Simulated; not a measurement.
# Photoemission of Si(111) with OH on 25 % of the top atoms and H on the rest, oxygen in 3 back bonds, part 2 of 3

Aim: core-level components, unfolded bands and work function of Si(111) with OH on 25 % of the top atoms and H on the rest, oxygen in 3 back bonds.

DFT, PBE, plane-wave PAW, scalar-relativistic; PAW set soft_1 (the session's first sound run).

So far, gap on the k-mesh (eV): step 2 (relaxation) 1.18.

**3. Bands by layer (continued)**

Maxima picked by a test of local sharpness, so broad peaks and shoulders can be missing; peaks within 0.45 eV of a curve's cut are left out. Valence peaks, by row, the first 40 of 69 rows:

| photon energy (eV) | binding energy (eV) | height (% of the maximum within 13 eV) | main shell | its share (%) |
| --- | --- | --- | --- | --- |
| 21.2 | 10.6 | 20.12 | O 2p | 70.83 |
| 21.2 | 9.553 | 28.12 | O 2p | 66.13 |
| 21.2 | 9.103 | 29.86 | O 2p | 61.76 |
| 21.2 | 8.603 | 28.85 | O 2p | 70.63 |
| 21.2 | 7.453 | 41.14 | O 2p | 77.52 |
| 21.2 | 6.603 | 29.15 | O 2p | 56.15 |
| 21.2 | 5.753 | 74.45 | O 2p | 81.74 |
| 21.2 | 5.053 | 54.54 | O 2p | 77.48 |
| 21.2 | 4.353 | 100 | O 2p | 84.03 |
| 21.2 | 3.553 | 94.79 | O 2p | 68.71 |
| 21.2 | 2.503 | 30.6 | H 1s | 39.68 |
| 21.2 | 1.253 | 22.01 | O 2p | 45.01 |
| 21.2 | 0.9529 | 23.28 | O 2p | 52.75 |
| 40.8 | 21.5 | 17.73 | O 2s | 76.22 |
| 40.8 | 20.65 | 19.82 | O 2s | 83.28 |
| 40.8 | 20.05 | 34.04 | O 2s | 91.25 |
| 40.8 | 10.6 | 21.06 | O 2p | 75.27 |
| 40.8 | 9.553 | 28.62 | O 2p | 72.1 |
| 40.8 | 9.103 | 28.35 | O 2p | 72.18 |
| 40.8 | 8.603 | 27.46 | O 2p | 82.33 |
| 40.8 | 7.453 | 41.24 | O 2p | 85.79 |
| 40.8 | 6.653 | 25.26 | O 2p | 74.09 |
| 40.8 | 5.753 | 75.01 | O 2p | 90.01 |
| 40.8 | 4.353 | 100 | O 2p | 93.22 |
| 40.8 | 3.603 | 81.74 | O 2p | 88.84 |
| 40.8 | 2.503 | 20.91 | O 2p | 62.66 |
| 40.8 | 0.9529 | 20.03 | O 2p | 68 |
| 1487 | 21.5 | 92.7 | O 2s | 85.34 |
| 1487 | 20.65 | 99.9 | O 2s | 96.74 |
| 1487 | 20.05 | 189.9 | O 2s | 95.77 |
| 1487 | 11.1 | 36.69 | Si 3s | 96 |
| 1487 | 10.55 | 61.28 | Si 3s | 93.48 |
| 1487 | 9.553 | 84.66 | Si 3s | 91.88 |
| 1487 | 9.103 | 100 | Si 3s | 92.51 |
| 1487 | 8.353 | 59.79 | Si 3s | 90.53 |
| 1487 | 7.703 | 51.18 | Si 3s | 84.78 |
| 1487 | 7.253 | 51.39 | Si 3s | 84.39 |
| 1487 | 6.503 | 62.03 | Si 3s | 83.04 |
| 1487 | 5.853 | 63.16 | Si 3s | 70.37 |
| 1487 | 4.353 | 35.97 | Si 3s | 50.39 |

From the valence-band maximum. Planar mean, electrostatic potential against z:

| z (Å) | planar mean, electrostatic potential (eV) |
| --- | --- |
| 0 | 4.70 |
| 1 | 4.77 |
| 2 | 4.79 |
| 3 | 4.79 |
| 4 | 4.79 |
| 5 | 4.78 |
| 6 | 4.65 |
| 7 | 2.43 |
| 8 | -3.57 |
| 9 | -9.29 |
| 10 | 0.0136 |
| 11 | -1.84 |
| 12 | -9.86 |
| 13 | -1.95 |
| 14 | -0.0641 |
| 15 | -8.67 |
| 16 | -6.19 |
| 17 | 1.26 |
| 18 | 3.32 |
| 19 | 4.41 |
| 20 | 4.61 |
| 21 | 4.62 |
| 22 | 4.62 |
| 23 | 4.62 |
| 24 | 4.62 |
| 25 | 4.67 |

The intensity has structure finer than the step of the table below, so its rows give means over 1 eV, whole bins alone (the curve runs from -23.4 to 1.42 eV). Peaks (eV: height): O K -7.5: 37.3, -5.8: 69.2, -4.3: 99.3; O K, E along x -7.4: 42.3, -5.8: 71.0, -4.4: 91.4; O K, E along y -7.6: 30.3, -5.7: 61.6, -4.3: 126, -3.5: 115; O K, E along z -7.5: 40.2, -5.8: 75.5, -4.4: 88.3; Si K-beta -2.3: 99.8.

Shapes are the site's partial DOS without matrix elements, which overweights lines from ligand s bands. Table of intensity by emission energy less the core level's binding energy, zero at the valence-band maximum; means over each step; 7 of 9 lines; values in % of the unpolarised maximum:

| emission energy less the core level's binding energy (eV) | O K | O K, E along x | O K, E along y | O K, E along z | Si K-beta | Si K-beta, E along x | Si K-beta, E along y |
| --- | --- | --- | --- | --- | --- | --- | --- |
| -22 | 0.490 | 0.804 | 0.438 | 0.227 | 0.722 | 0.666 | 0.661 |
| -21 | 1.05 | 2.16 | 0.696 | 0.300 | 2.42 | 1.68 | 1.60 |
| -20 | 0.823 | 1.35 | 0.925 | 0.199 | 4.41 | 5.02 | 4.91 |
| -19 | 0.0844 | 0.109 | 0.0845 | 0.0599 | 0.715 | 0.786 | 0.803 |
| -18 | 0.0696 | 0.0778 | 0.0658 | 0.0651 | 0.334 | 0.344 | 0.344 |
| -17 | 0.0782 | 0.0833 | 0.0731 | 0.0782 | 0.302 | 0.305 | 0.305 |
| -16 | 0.0949 | 0.0992 | 0.0878 | 0.0978 | 0.328 | 0.331 | 0.330 |
| -15 | 0.122 | 0.126 | 0.111 | 0.128 | 0.390 | 0.393 | 0.393 |
| -14 | 0.167 | 0.173 | 0.149 | 0.178 | 0.498 | 0.504 | 0.504 |
| -13 | 0.256 | 0.265 | 0.222 | 0.280 | 0.703 | 0.718 | 0.716 |
| -12 | 0.660 | 0.676 | 0.553 | 0.750 | 1.36 | 1.39 | 1.38 |
| -11 | 7.80 | 8.00 | 6.06 | 9.34 | 5.20 | 5.52 | 5.49 |
| -10 | 18.5 | 19.0 | 14.4 | 22.1 | 12.3 | 13.4 | 13.3 |
| -9 | 21.3 | 23.4 | 15.3 | 25.4 | 16.7 | 18.4 | 18.3 |
| -8 | 24.8 | 28.2 | 20.5 | 25.6 | 16.5 | 18.6 | 18.4 |
| -7 | 23.2 | 27.0 | 18.2 | 24.4 | 24.0 | 22.1 | 22.2 |
| -6 | 41.8 | 43.5 | 36.6 | 45.2 | 31.3 | 29.2 | 29.4 |
| -5 | 55.0 | 61.9 | 47.6 | 55.4 | 29.9 | 25.4 | 26.1 |
| -4 | 84.5 | 69.9 | 107 | 77.1 | 57.2 | 50.1 | 50.3 |
| -3 | 31.3 | 20.0 | 48.2 | 25.8 | 80.3 | 76.1 | 75.8 |
| -2 | 9.81 | 10.0 | 11.6 | 7.80 | 94.0 | 97.9 | 97.9 |
| -1 | 11.5 | 13.4 | 14.2 | 6.79 | 73.0 | 76.7 | 77.0 |
| 0 | 1.89 | 2.41 | 2.45 | 0.825 | 21.4 | 26.1 | 25.9 |

The spectra weight each projected shell by its atomic cross section (Dirac–Hartree–Slater) and angular factor, for linear light with the analyser at 10° from the polarisation. Broadening, on top of any smearing of the DOS itself: a Gaussian of 0.15 eV and a Lorentzian of 0.2 eV plus 0 times the binding energy (full widths), Fermi edge at 77 K. Each atom is damped by exp[−depth/(λ cos θ)], θ = 0° from the normal, λ from the universal curve. Curves are cut 10 eV under the photon energy, above any shell that the free atom's threshold puts out of reach, or at the lower edge of the window: 11.2 eV at 21.2 eV, 23.4 eV at 40.8 eV, 23.4 eV at 1486.7 eV, 23.4 eV at 5414.7 eV and 23.4 eV at 5950 eV. Dipole terms alone, which is rough above 3 keV; no background, satellites or final-state effects.

How the area divides among the shells (%):

| shell | 21.2 eV | 40.8 eV | 1486.7 eV | 5414.7 eV | 5950 eV |
| --- | --- | --- | --- | --- | --- |
| O 2s | 0.0 | 8.0 | 28.5 | 22.3 | 21.9 |
| O 2p | 68.8 | 76.2 | 3.0 | 0.5 | 0.4 |
| H 1s | 19.9 | 3.7 | 0.1 | 0.0 | 0.0 |
| Si 3s | 4.4 | 6.2 | 54.8 | 73.1 | 74.0 |
| Si 3p | 6.9 | 5.9 | 13.6 | 4.0 | 3.6 |

Regions along c: top from 15.6 to 22.6 Å, middle from 9.8 to 15.6 Å, bottom from 3.0 to 9.7 Å. The top region's edge passes close to a layer, so the weights are only a guide.

The largest force component on a free atom is 0.017 eV/Å, so the atoms are at rest for these settings too.

**4. Z+1 stand-in on atom 6**

System of this step: Si23PH8O4. The cell holds 36 atoms: 8 H, 4 O, 1 P and 23 Si. Cell: a = 7.679 Å, b = 7.679 Å, c = 25.534 Å, α = 90.0°, β = 90.0°, γ = 60.0°. It derives from Si. Regions: ad, 8 atoms (4 O and 4 H); L1, 4 atoms (1 P and 3 Si); L2, 4 atoms (4 Si); L3, 4 atoms (4 Si); mid, 4 atoms (4 Si); rest, 12 atoms (8 Si and 4 H). Vacuum lies along c.

An atom with a screened core hole acts much like the next element, so total energies with that element on different sites give core-level shifts.

Input file input.yaml:

```yaml
crystal:
  lattice:
    - [7.6791796437, 0.0, 0.0]
    - [3.8395898218, 6.6503646517, 0.0]
    - [0.0, 0.0, 25.5337769138]
  atoms:
    - { symbol: H, position: [0.1108539049, 0.0004383528, 0.7274223249] }
    - { symbol: O, position: [-0.0017069618, 0.0039982613, 0.7093372354] }
    - { symbol: H, position: [0.4563586247, 0.0012372154, 0.6650080987] }
    - { symbol: H, position: [0.0037760495, 0.5300351698, 0.6653313942] }
    - { symbol: H, position: [0.5381082809, 0.4596730066, 0.665078189] }
    - { symbol: P, position: [0.0038191778, -0.0023624065, 0.6456018994] }
    - { symbol: O, position: [1.0361652197, 0.1693833837, 0.6174965781] }
    - { symbol: O, position: [0.7933848596, 1.0273503429, 0.62309914] }
[... 24 atom lines left out ...]
    - { symbol: H, position: [0.0, 0.0, 0.274146673] }
    - { symbol: H, position: [0.5, 0.0, 0.274146673] }
    - { symbol: H, position: [0.0, 0.5, 0.274146673] }
    - { symbol: H, position: [0.5, 0.5, 0.274146673] }
kpoints:
  mp_grid: { grid: [3, 3, 1] }
scf:
  occupations: { method: fermi_dirac, width: 0.02 }
  n_extra_bands: 27
hamiltonian:
  xc: pbe
  pseudopotentials: { kind: paw, paw: { folder: soft_1 } }
output:
  forces: true
  write_potential: true
  volumetric_format: []
efield:
  axis: 3
  dipole_correction: true
```

The run is started by

```console
$ dft run input.yaml --threads 4 --pin off --max-ram 11264MiB --backend cpu --events-out ev --progress --plain --runs-dir out
```

It took 66 s on 4 threads of Intel Xeon at 2.50GHz (Skylake/Cascade Lake), shared host; peak memory 2.6 GiB; 4.2 min of CPU time.

This run has no spin polarisation although its electron count is odd.

This step gave:

* free energy: -17773.6328 eV
* energy at zero smearing: -17773.6237 eV
* smearing term TS: 0.01812 eV
* Fermi energy: 1.148 eV

**5. Z+1 stand-in on atom 12**

System of this step: Si23PH8O4. The cell holds 36 atoms: 8 H, 4 O, 23 Si and 1 P. Its edges and angles: a = 7.679 Å, b = 7.679 Å, c = 25.534 Å, α = 90.0°, β = 90.0°, γ = 60.0°. It derives from Si. Regions: ad, 8 atoms (4 O and 4 H); L1, 4 atoms (3 Si and 1 P); L2, 4 atoms (4 Si); L3, 4 atoms (4 Si); mid, 4 atoms (4 Si); rest, 12 atoms (8 Si and 4 H). Vacuum lies along c.

The same swap on atom 12.

Changes to input.yaml since step 4:

```diff
@@ -11,3 +11,3 @@
     - { symbol: H, position: [0.5381082809, 0.4596730066, 0.665078189] }
-    - { symbol: P, position: [0.0038191778, -0.0023624065, 0.6456018994] }
+    - { symbol: Si, position: [0.0038191778, -0.0023624065, 0.6456018994] }
     - { symbol: O, position: [1.0361652197, 0.1693833837, 0.6174965781] }
@@ -17,3 +17,3 @@
     - { symbol: Si, position: [0.0054391452, 0.5458006642, 0.6066371143] }
-    - { symbol: Si, position: [0.5508957536, 0.4429152454, 0.6063777164] }
+    - { symbol: P, position: [0.5508957536, 0.4429152454, 0.6063777164] }
     - { symbol: Si, position: [0.8670005489, 0.3551116428, 0.578134192] }
```

It took 62 s on 4 threads; peak memory 2.6 GiB; 3.9 min of CPU time.

Numbers from this step:

* free energy: -17777.2545 eV
* energy at zero smearing: -17777.2498 eV
* smearing term TS: 0.009510 eV
* Fermi energy: 1.041 eV

**6. Z+1 stand-in on atom 13**

System of this step: Si23PH8O4. The cell holds 36 atoms: 8 H, 4 O, 23 Si and 1 P. Cell: a = 7.679 Å, b = 7.679 Å, c = 25.534 Å, α = 90.0°, β = 90.0°, γ = 60.0°. It derives from Si. Regions: ad, 8 atoms (4 O and 4 H); L1, 4 atoms (4 Si); L2, 4 atoms (1 P and 3 Si); L3, 4 atoms (4 Si); mid, 4 atoms (4 Si); rest, 12 atoms (8 Si and 4 H). Vacuum lies along c.

The same swap on atom 13.

Changes to input.yaml since step 5:

```diff
@@ -17,4 +17,4 @@
     - { symbol: Si, position: [0.0054391452, 0.5458006642, 0.6066371143] }
-    - { symbol: P, position: [0.5508957536, 0.4429152454, 0.6063777164] }
-    - { symbol: Si, position: [0.8670005489, 0.3551116428, 0.578134192] }
+    - { symbol: Si, position: [0.5508957536, 0.4429152454, 0.6063777164] }
+    - { symbol: P, position: [0.8670005489, 0.3551116428, 0.578134192] }
     - { symbol: Si, position: [0.334212912, 0.3311378451, 0.5757280927] }
```

Run time: 63 s. Hardware: 4 threads; peak memory 2.6 GiB; 3.9 min of CPU time.

Numbers from this step:

```
free energy             : -17776.4818 eV
energy at zero smearing : -17776.4750 eV
smearing term TS        : 0.01361 eV
Fermi energy            : 0.9621 eV
```

**7. Z+1 stand-in on atom 21**

System of this step: Si23PH8O4. The cell holds 36 atoms: 8 H, 4 O, 23 Si and 1 P. Its edges and angles: a = 7.679 Å, b = 7.679 Å, c = 25.534 Å, α = 90.0°, β = 90.0°, γ = 60.0°. It derives from Si. Regions: ad, 8 atoms (4 O and 4 H); L1, 4 atoms (4 Si); L2, 4 atoms (4 Si); L3, 4 atoms (4 Si); mid, 4 atoms (1 P and 3 Si); rest, 12 atoms (8 Si and 4 H). Vacuum lies along c.

The same swap on atom 21.

Changes to input.yaml since step 6:

```diff
@@ -18,3 +18,3 @@
     - { symbol: Si, position: [0.5508957536, 0.4429152454, 0.6063777164] }
-    - { symbol: P, position: [0.8670005489, 0.3551116428, 0.578134192] }
+    - { symbol: Si, position: [0.8670005489, 0.3551116428, 0.578134192] }
     - { symbol: Si, position: [0.334212912, 0.3311378451, 0.5757280927] }
@@ -26,3 +26,3 @@
     - { symbol: Si, position: [0.329537483, 0.8232267109, 0.4861477817] }
-    - { symbol: Si, position: [0.1751512901, 0.1574506119, 0.4539557664] }
+    - { symbol: P, position: [0.1751512901, 0.1574506119, 0.4539557664] }
     - { symbol: Si, position: [0.6671654857, 0.1749675214, 0.4539925723] }
```

It took 74 s on 4 threads; peak memory 2.6 GiB; 4.6 min of CPU time.

Numbers from this step:

```yaml
free_energy: -17777.2392 eV
energy_at_zero_smearing: -17777.2299 eV
smearing_term_ts: 0.01851 eV
fermi_energy: 0.7964 eV
```

**8. Shifts from the Z+1 runs**

An atom with a screened core hole acts like the next element, so the difference of two such total energies is the shift between the two sites; positive is more bound. Shifts count from the last listed atom of each element.

| atom | region | replaced by | shell meant | free energy (eV) | shift (eV) |
| --- | --- | --- | --- | --- | --- |
| Si6 | layer 1 | P | 2p | -17773.633 | +3.61 |
| Si12 | layer 1 | P | 2p | -17777.255 | -0.02 |
| Si13 | layer 2 | P | 2p | -17776.482 | +0.76 |
| Si21 | middle | P | 2p | -17777.239 | +0.00 |

The stand-in's nearest image is 7.7 Å away. The method gives no absolute levels and the same shift for every shell of an atom.

(Part 2 of 3 ends here.)

[Logs are printed without paths, hosts, clocks, repeated set-up lines and the standing remarks that a program may print on its own settings, such as how far it seeks lower states.]

[Hosts, paths, dates, database ids (printed as entryN), source tags and the programs' standing remarks are cut or masked in the printed files.]

[Maps of the electrostatic potential energy from the program leave out the sawtooth potential of an applied field or a dipole correction, so their vacuum need not be flat; work functions include it.]
